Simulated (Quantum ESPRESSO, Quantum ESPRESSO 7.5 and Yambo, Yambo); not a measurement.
## SnS2 (1T monolayer): G0W0 with Yambo, start to end

How does a plane-wave GW calculation on SnS2 (1T monolayer) run from the first input to the gap?

Main program and level: Quantum ESPRESSO 7.5 and Yambo 5.3.0; PBE and many-body steps on it, plane waves.

## Step 1: Set-up

The cell holds 3 atoms: 1 Sn and 2 S. Its edges and angles: a = 3.705 Å, b = 3.705 Å, c = 15.000 Å, α = 90.0°, β = 90.0°, γ = 120.0°. Vacuum lies along c.

The structure was relaxed with PBE. The runs that relaxed it are not among those shown.

## Step 2: Ground state

This step: Quantum ESPRESSO 7.5; DFT, PBE with spin-orbit coupling, plane waves, norm-conserving pseudopotentials.

The ground-state density comes first.

pw.in

```
&control
  calculation = 'scf'
  prefix = 'x'
  outdir = 'o'
  pseudo_dir = 'pseudo'
/
&system
  ibrav = 0
  nat = 3
  ntyp = 2
  ecutwfc = 84.0
  nbnd = 44
  force_symmorphic = .true.
  noncolin = .true.
  lspinorb = .true.
/
&electrons
  conv_thr = 1e-10
  electron_maxstep = 80
  mixing_beta = 0.5
/
ATOMIC_SPECIES
  Sn 118.71 Sn.upf
  S 32.06 S.upf
CELL_PARAMETERS angstrom
  3.7049653027 -0.0000000002 0.0000000000
  -1.8524826512 3.2085940724 0.0000000000
  0.0000000000 0.0000000000 15.0000000000
ATOMIC_POSITIONS crystal
  Sn 0.0000000000 0.0000000000 0.5000000000
  S 0.3333333333 0.6666666667 0.5986856542
  S 0.6666666667 0.3333333333 0.4013143458
K_POINTS automatic
  9 9 1 0 0 0
```

The run is started by

```console
OMP_NUM_THREADS=1 mpirun -n 8 pw.x -nk 8 -in pw.in > pw.out
```

The program printed:

```text
Program PWSCF v.7.5 starts

     This program is part of the open-source Quantum ESPRESSO suite
     for quantum simulation of materials; please cite
         "P. Giannozzi et al., J. Phys.:Condens. Matter 21 395502 (2009);
         "P. Giannozzi et al., J. Phys.:Condens. Matter 29 465901 (2017);
         "P. Giannozzi et al., J. Chem. Phys. 152 154105 (2020);
     in publications or presentations arising from this work. More details at
     Message from routine setup:
     using ibrav=0 with symmetry is DISCOURAGED, use correct ibrav instead

     G-vector sticks info

     bravais-lattice index     =            0
     lattice parameter (alat)  =       7.0014  a.u.
     unit-cell volume          =    1203.3356 (a.u.)^3
     number of atoms/cell      =            3
     number of atomic types    =            2
     number of electrons       =        34.00
     number of Kohn-Sham states=           44
     kinetic-energy cutoff     =      84.0000  Ry
     charge density cutoff     =     336.0000  Ry
     scf convergence threshold =      1.0E-10
     mixing beta               =       0.5000
     number of iterations used =            8  plain     mixing
     Exchange-correlation= PBE
                           (   1   4   3   4   0   0   0)
     Non magnetic calculation with spin-orbit

     celldm(1)=   7.001370  celldm(2)=   0.000000  celldm(3)=   0.000000
     celldm(4)=   0.000000  celldm(5)=   0.000000  celldm(6)=   0.000000

     crystal axes: (cart. coord. in units of alat)
               a(1) = (   1.000000  -0.000000   0.000000 )
               a(2) = (  -0.500000   0.866025   0.000000 )
               a(3) = (   0.000000   0.000000   4.048621 )

     reciprocal axes: (cart. coord. in units 2 pi/alat)
               b(1) = (  1.000000  0.577350 -0.000000 )
               b(2) = (  0.000000  1.154701 -0.000000 )
               b(3) = ( -0.000000 -0.000000  0.246998 )
     Pseudo is Norm-conserving + core correction, Zval = 22.0
     Generated using ONCVPSP code by D. R. Hamann
     Using radial grid of 1668 points, 10 beta functions with:
     Pseudo is Norm-conserving + core correction, Zval =  6.0
     Generated using ONCVPSP code by D. R. Hamann
     Using radial grid of 1146 points, 10 beta functions with:
     Sn               22.00   118.71000     Sn( 1.00)
     S                 6.00    32.06000     S ( 1.00)

     12 Sym. Ops., with inversion, found

   Cartesian axes

     site n.     atom                  positions (alat units)
         1        Sn     tau(   1) = (   0.0000000   0.0000000   2.0243105  )
         2        S      tau(   2) = (  -0.0000000   0.5773503   2.4238513  )
         3        S      tau(   3) = (   0.5000000   0.2886751   1.6247697  )

     number of k points=    12
                       cart. coord. in units 2pi/alat
        k(    1) = (   0.0000000   0.0000000   0.0000000), wk =   0.0123457
        k(    2) = (   0.0000000   0.1283001   0.0000000), wk =   0.0740741
        k(    3) = (   0.0000000   0.2566001   0.0000000), wk =   0.0740741
        k(    4) = (   0.0000000   0.3849002   0.0000000), wk =   0.0740741
        k(    5) = (   0.0000000   0.5132002   0.0000000), wk =   0.0740741
        k(    6) = (   0.1111111   0.1924501   0.0000000), wk =   0.0740741
        k(    7) = (   0.1111111   0.3207501   0.0000000), wk =   0.1481481
        k(    8) = (   0.1111111   0.4490502   0.0000000), wk =   0.1481481
        k(    9) = (   0.1111111   0.5773503   0.0000000), wk =   0.0740741
        k(   10) = (   0.2222222   0.3849002   0.0000000), wk =   0.0740741
        k(   11) = (   0.2222222   0.5132002   0.0000000), wk =   0.1481481
        k(   12) = (   0.3333333   0.5773503   0.0000000), wk =   0.0246914

     Dense  grid:   125187 G-vectors     FFT dimensions: (  45,  45, 180)

     Initial potential from superposition of free atoms

     starting charge      33.9984, renormalised to      34.0000
     Starting wfcs are   42 randomized atomic wfcs +    2 random wfcs

     per-process dynamical memory:   210.2 Mb

     Self-consistent Calculation

     iteration #  1     ecut=    84.00 Ry     beta= 0.50

     Threshold (ethr) on eigenvalues was too large:
     Diagonalizing with lowered threshold

     total energy              =    -487.27433829 Ry
     estimated scf accuracy    <       0.13637615 Ry

     iteration #  2     ecut=    84.00 Ry     beta= 0.50

     total energy              =    -487.30232591 Ry
     estimated scf accuracy    <       0.03119981 Ry

     iteration #  3     ecut=    84.00 Ry     beta= 0.50

     total energy              =    -487.30912693 Ry
     estimated scf accuracy    <       0.00343829 Ry

     iteration #  4     ecut=    84.00 Ry     beta= 0.50

     total energy              =    -487.30950340 Ry
     estimated scf accuracy    <       0.00038659 Ry

     iteration #  5     ecut=    84.00 Ry     beta= 0.50

     total energy              =    -487.30951982 Ry
     estimated scf accuracy    <       0.00001576 Ry

     iteration #  6     ecut=    84.00 Ry     beta= 0.50

     total energy              =    -487.30952391 Ry
     estimated scf accuracy    <       0.00000107 Ry

     iteration #  7     ecut=    84.00 Ry     beta= 0.50

     total energy              =    -487.30952418 Ry
     estimated scf accuracy    <       0.00000009 Ry

     iteration #  8     ecut=    84.00 Ry     beta= 0.50

     total energy              =    -487.30952419 Ry
     estimated scf accuracy    <       0.00000003 Ry

     iteration #  9     ecut=    84.00 Ry     beta= 0.50

     total energy              =    -487.30952419 Ry
     estimated scf accuracy    <          6.6E-10 Ry

     iteration # 10     ecut=    84.00 Ry     beta= 0.50

     total energy              =    -487.30952420 Ry
     estimated scf accuracy    <          2.7E-10 Ry

     iteration # 11     ecut=    84.00 Ry     beta= 0.50

     End of self-consistent calculation

          k = 0.0000 0.0000 0.0000 ( 15641 PWs)   bands (ev):

  -130.1246-130.1246 -91.1766 -91.1766 -83.6127 -83.6127 -83.6108 -83.6108
   -22.8034 -22.8034 -22.7800 -22.7800 -21.7838 -21.7838 -21.7459 -21.7459
   -21.7416 -21.7416 -14.6929 -14.6929 -13.0111 -13.0111  -6.2707  -6.2707
    -2.2267  -2.2267  -1.9825  -1.9825  -1.8651  -1.8651  -1.5947  -1.5947
    -1.5487  -1.5487   0.8334   0.8334   2.2889   2.2889   3.7469   3.7469
     4.1245   4.1245   4.8765   4.8765

          k = 0.0000 0.1283 0.0000 ( 15663 PWs)   bands (ev):

  -130.1246-130.1246 -91.1766 -91.1766 -83.6128 -83.6128 -83.6108 -83.6108
   -22.8024 -22.8024 -22.7807 -22.7807 -21.7824 -21.7824 -21.7491 -21.7491
   -21.7397 -21.7397 -14.5634 -14.5634 -12.9203 -12.9203  -6.3178  -6.3178
    -2.8285  -2.8285  -2.3042  -2.3042  -2.1330  -2.1330  -2.0345  -2.0345
    -1.4751  -1.4751   1.2641   1.2641   2.8606   2.8606   3.7696   3.7696
     4.2688   4.2688   5.1585   5.1585

          k = 0.0000 0.2566 0.0000 ( 15634 PWs)   bands (ev):

  -130.1246-130.1246 -91.1766 -91.1766 -83.6129 -83.6129 -83.6108 -83.6108
   -22.8005 -22.8005 -22.7817 -22.7817 -21.7827 -21.7827 -21.7539 -21.7539
   -21.7328 -21.7328 -14.1892 -14.1892 -12.6881 -12.6881  -6.6096  -6.6096
    -4.1089  -4.1089  -2.9418  -2.9418  -2.8176  -2.8176  -2.0164  -2.0164
    -1.5003  -1.5003   1.2059   1.2059   3.3059   3.3059   4.5315   4.5315
     4.8316   4.8317   5.4473   5.4473

          k = 0.0000 0.3849 0.0000 ( 15634 PWs)   bands (ev):

     [... further k-points ...]

     highest occupied, lowest unoccupied level (ev):    -1.4751    0.1560

!    total energy              =    -487.30952420 Ry
     estimated scf accuracy    <          9.2E-11 Ry

     The total energy is the sum of the following terms:
     one-electron contribution =   -1257.76049760 Ry
     hartree contribution      =     619.58273696 Ry
     xc contribution           =     -66.73111910 Ry
     ewald contribution        =     217.59935555 Ry

     convergence has been achieved in  11 iterations

     XML data file, charge density, pseudopotentials, collected wavefunctions

=------------------------------------------------------------------------------=
   JOB DONE.
=------------------------------------------------------------------------------=
```

Elapsed: 2.4 min, on 8 MPI ranks of Arm Neoverse N1, shared host; peak memory 2.6 GiB.

Numbers from this step:

- total energy: -6630.1838 eV
- gap: 1.631 eV
- k of the valence top: 0, 0.1111, 0
- k of the conduction bottom: 0, 0.4444, 0
- least direct gap: 1.846 eV

The gap is indirect, with the least direct gap 0.22 eV higher.

## Step 3: Bands along the symmetry lines

The cheap functional maps the bands first; the places of the edges decide which points the dearer methods must see.

pw.in

```
&control
  calculation = 'bands'
  prefix = 'x'
  outdir = 'o'
  pseudo_dir = 'pseudo'
/
&system
  ibrav = 0
  nat = 3
  ntyp = 2
  ecutwfc = 84.0
  nbnd = 46
  force_symmorphic = .true.
  noncolin = .true.
  lspinorb = .true.
/
&electrons
  conv_thr = 1e-9
  electron_maxstep = 80
  diago_full_acc = .true.
  diago_thr_init = 5e-6
/
ATOMIC_SPECIES
  Sn 118.71 Sn.upf
  S 32.06 S.upf
CELL_PARAMETERS angstrom
  3.7049653027 -0.0000000002 0.0000000000
  -1.8524826512 3.2085940724 0.0000000000
  0.0000000000 0.0000000000 15.0000000000
ATOMIC_POSITIONS crystal
  Sn 0.0000000000 0.0000000000 0.5000000000
  S 0.3333333333 0.6666666667 0.5986856542
  S 0.6666666667 0.3333333333 0.4013143458
K_POINTS crystal
  25
  0.00000000 0.00000000 0.00000000 1
  0.06250000 0.00000000 0.00000000 1
  0.12500000 0.00000000 0.00000000 1
  0.18750000 0.00000000 0.00000000 1
  0.25000000 0.00000000 0.00000000 1
  0.31250000 0.00000000 0.00000000 1
  0.37500000 0.00000000 0.00000000 1
  0.43750000 0.00000000 0.00000000 1
  0.50000000 0.00000000 0.00000000 1
  0.47916667 0.04166667 0.00000000 1
  0.45833333 0.08333333 0.00000000 1
  0.43750000 0.12500000 0.00000000 1
  0.41666666 0.16666666 0.00000000 1
  0.39583333 0.20833333 0.00000000 1
  0.37500000 0.25000000 0.00000000 1
  0.35416666 0.29166666 0.00000000 1
  0.33333333 0.33333333 0.00000000 1
  0.29166666 0.29166666 0.00000000 1
  0.25000000 0.25000000 0.00000000 1
  0.20833333 0.20833333 0.00000000 1
  0.16666666 0.16666666 0.00000000 1
  0.12500000 0.12500000 0.00000000 1
  0.08333333 0.08333333 0.00000000 1
  0.04166667 0.04166667 0.00000000 1
  0.00000000 0.00000000 0.00000000 1
```

The program printed:

```text
[banner, memory and clock lines left out]
Program PWSCF v.7.5 starts

     Atomic positions and unit cell read from directory:
     o/x.save/

     Message from routine setup:
     using ibrav=0 with symmetry is DISCOURAGED, use correct ibrav instead

     G-vector sticks info

     bravais-lattice index     =            0
     lattice parameter (alat)  =       7.0014  a.u.
     unit-cell volume          =    1203.3356 (a.u.)^3
     number of atoms/cell      =            3
     number of atomic types    =            2
     number of electrons       =        34.00
     number of Kohn-Sham states=           46
     kinetic-energy cutoff     =      84.0000  Ry
     charge density cutoff     =     336.0000  Ry
     Exchange-correlation= PBE
                           (   1   4   3   4   0   0   0)
     Non magnetic calculation with spin-orbit

     celldm(1)=   7.001370  celldm(2)=   0.000000  celldm(3)=   0.000000
     celldm(4)=   0.000000  celldm(5)=   0.000000  celldm(6)=   0.000000

     crystal axes: (cart. coord. in units of alat)
               a(1) = (   1.000000  -0.000000   0.000000 )
               a(2) = (  -0.500000   0.866025   0.000000 )
               a(3) = (   0.000000   0.000000   4.048621 )

     reciprocal axes: (cart. coord. in units 2 pi/alat)
               b(1) = (  1.000000  0.577350 -0.000000 )
               b(2) = (  0.000000  1.154701 -0.000000 )
               b(3) = ( -0.000000 -0.000000  0.246998 )
     Pseudo is Norm-conserving + core correction, Zval = 22.0
     Generated using ONCVPSP code by D. R. Hamann
     Using radial grid of 1668 points, 10 beta functions with:
     Pseudo is Norm-conserving + core correction, Zval =  6.0
     Generated using ONCVPSP code by D. R. Hamann
     Using radial grid of 1146 points, 10 beta functions with:
     Sn               22.00   118.71000     Sn( 1.00)
     S                 6.00    32.06000     S ( 1.00)

     12 Sym. Ops., with inversion, found

   Cartesian axes

     site n.     atom                  positions (alat units)
         1        Sn     tau(   1) = (   0.0000000   0.0000000   2.0243105  )
         2        S      tau(   2) = (  -0.0000000   0.5773503   2.4238513  )
         3        S      tau(   3) = (   0.5000000   0.2886751   1.6247697  )

     number of k points=    25
                       cart. coord. in units 2pi/alat
        k(    1) = (   0.0000000   0.0000000   0.0000000), wk =   0.0400000
        k(    2) = (   0.0625000   0.0360844   0.0000000), wk =   0.0400000
        k(    3) = (   0.1250000   0.0721688   0.0000000), wk =   0.0400000
[...]
[... 13 further rows ...]
        k(   24) = (   0.0416667   0.0721688   0.0000000), wk =   0.0400000
        k(   25) = (   0.0000000   0.0000000   0.0000000), wk =   0.0400000

     Dense  grid:   125187 G-vectors     FFT dimensions: (  45,  45, 180)

     The potential is recalculated from file :
     o/x.save/charge-density

     Starting wfcs are   42 randomized atomic wfcs +    4 random wfcs

     Band Structure Calculation

     End of band structure calculation

          k = 0.0000 0.0000 0.0000 ( 15641 PWs)   bands (ev):

  -130.1246-130.1246 -91.1767 -91.1767 -83.6128 -83.6128 -83.6109 -83.6109
   -22.8035 -22.8035 -22.7801 -22.7801 -21.7839 -21.7839 -21.7460 -21.7460
   -21.7417 -21.7417 -14.6930 -14.6930 -13.0112 -13.0112  -6.2707  -6.2707
    -2.2268  -2.2268  -1.9826  -1.9826  -1.8652  -1.8652  -1.5948  -1.5948
[...]
4.1244   4.1244   4.8764   4.8764   5.2003   5.2003

          k = 0.0625 0.0361 0.0000 ( 15649 PWs)   bands (ev):

  -130.1246-130.1246 -91.1767 -91.1767 -83.6128 -83.6128 -83.6109 -83.6109
[...]
4.1347   4.1347   4.9827   4.9827   5.2294   5.2294

          k = 0.1250 0.0722 0.0000 ( 15665 PWs)   bands (ev):

  -130.1246-130.1246 -91.1767 -91.1767 -83.6129 -83.6129 -83.6109 -83.6109
[...]
4.3284   4.3284   5.2099   5.2099   5.3343   5.3343

[...]
k = 0.0417 0.0722 0.0000 ( 15655 PWs)   bands (ev):

  -130.1246-130.1246 -91.1767 -91.1767 -83.6128 -83.6128 -83.6109 -83.6109
[...]
4.1531   4.1531   5.0141   5.0141   5.2392   5.2392

          k = 0.0000 0.0000 0.0000 ( 15641 PWs)   bands (ev):

  -130.1246-130.1246 -91.1767 -91.1767 -83.6128 -83.6128 -83.6109 -83.6109
[...]
-2.2268  -2.2268  -1.9826  -1.9826  -1.8652  -1.8652  -1.5948  -1.5948
    -1.5487  -1.5487   0.8333   0.8333   2.2888   2.2888   3.7468   3.7468
     4.1244   4.1244   4.8764   4.8764   5.2003   5.2003

     XML data file, pseudopotentials, collected wavefunctions
```

Run time: 83 s. Hardware: 8 MPI ranks; peak memory 2 GiB.

Numbers from this step:

| Property | Result |
| --- | --- |
| gap | 1.568 eV |
| k of the valence top | 0.125, 0, 0 |
| k of the conduction bottom | 0.5, 0, 0 |
| least direct gap | 1.800 eV |

The gap is 1.568 eV, −0.063 eV from the run before at this level.

Electronic bands along the path, in eV, zero at the top of the highest filled band:

```tsv
point	band 31	band 32	band 33	band 34	band 35	band 36	band 37	band 38
Γ	-0.13	-0.13	-0.08	-0.08	2.30	2.30	3.76	3.76
halfway	-0.51	-0.51	-0.06	-0.06	2.53	2.53	4.85	4.85
M	-0.43	-0.43	-0.23	-0.23	1.57	1.57	4.78	4.78
halfway	-0.65	-0.65	-0.39	-0.39	2.30	2.30	5.75	5.75
K	-0.57	-0.57	-0.56	-0.56	2.64	2.64	6.05	6.05
halfway	-0.74	-0.74	-0.27	-0.27	2.81	2.81	5.45	5.45
Γ	-0.13	-0.13	-0.08	-0.08	2.30	2.30	3.76	3.76
```

(Continued in part 2 of 3.)

[Paths, hosts, dates, memory and timing lines, banners, echoed tables and standing remarks are left out of the program output.]

[Logs are printed without paths, hosts, clocks, repeated set-up lines and the standing remarks that a program may print on its own settings, such as how far it seeks lower states.]

[Runs of the session that timed out or met a known fault of the program may be left out.]

[Hosts, paths, dates, database ids (printed as entryN), source tags and the programs' standing remarks are cut or masked in the printed files.]
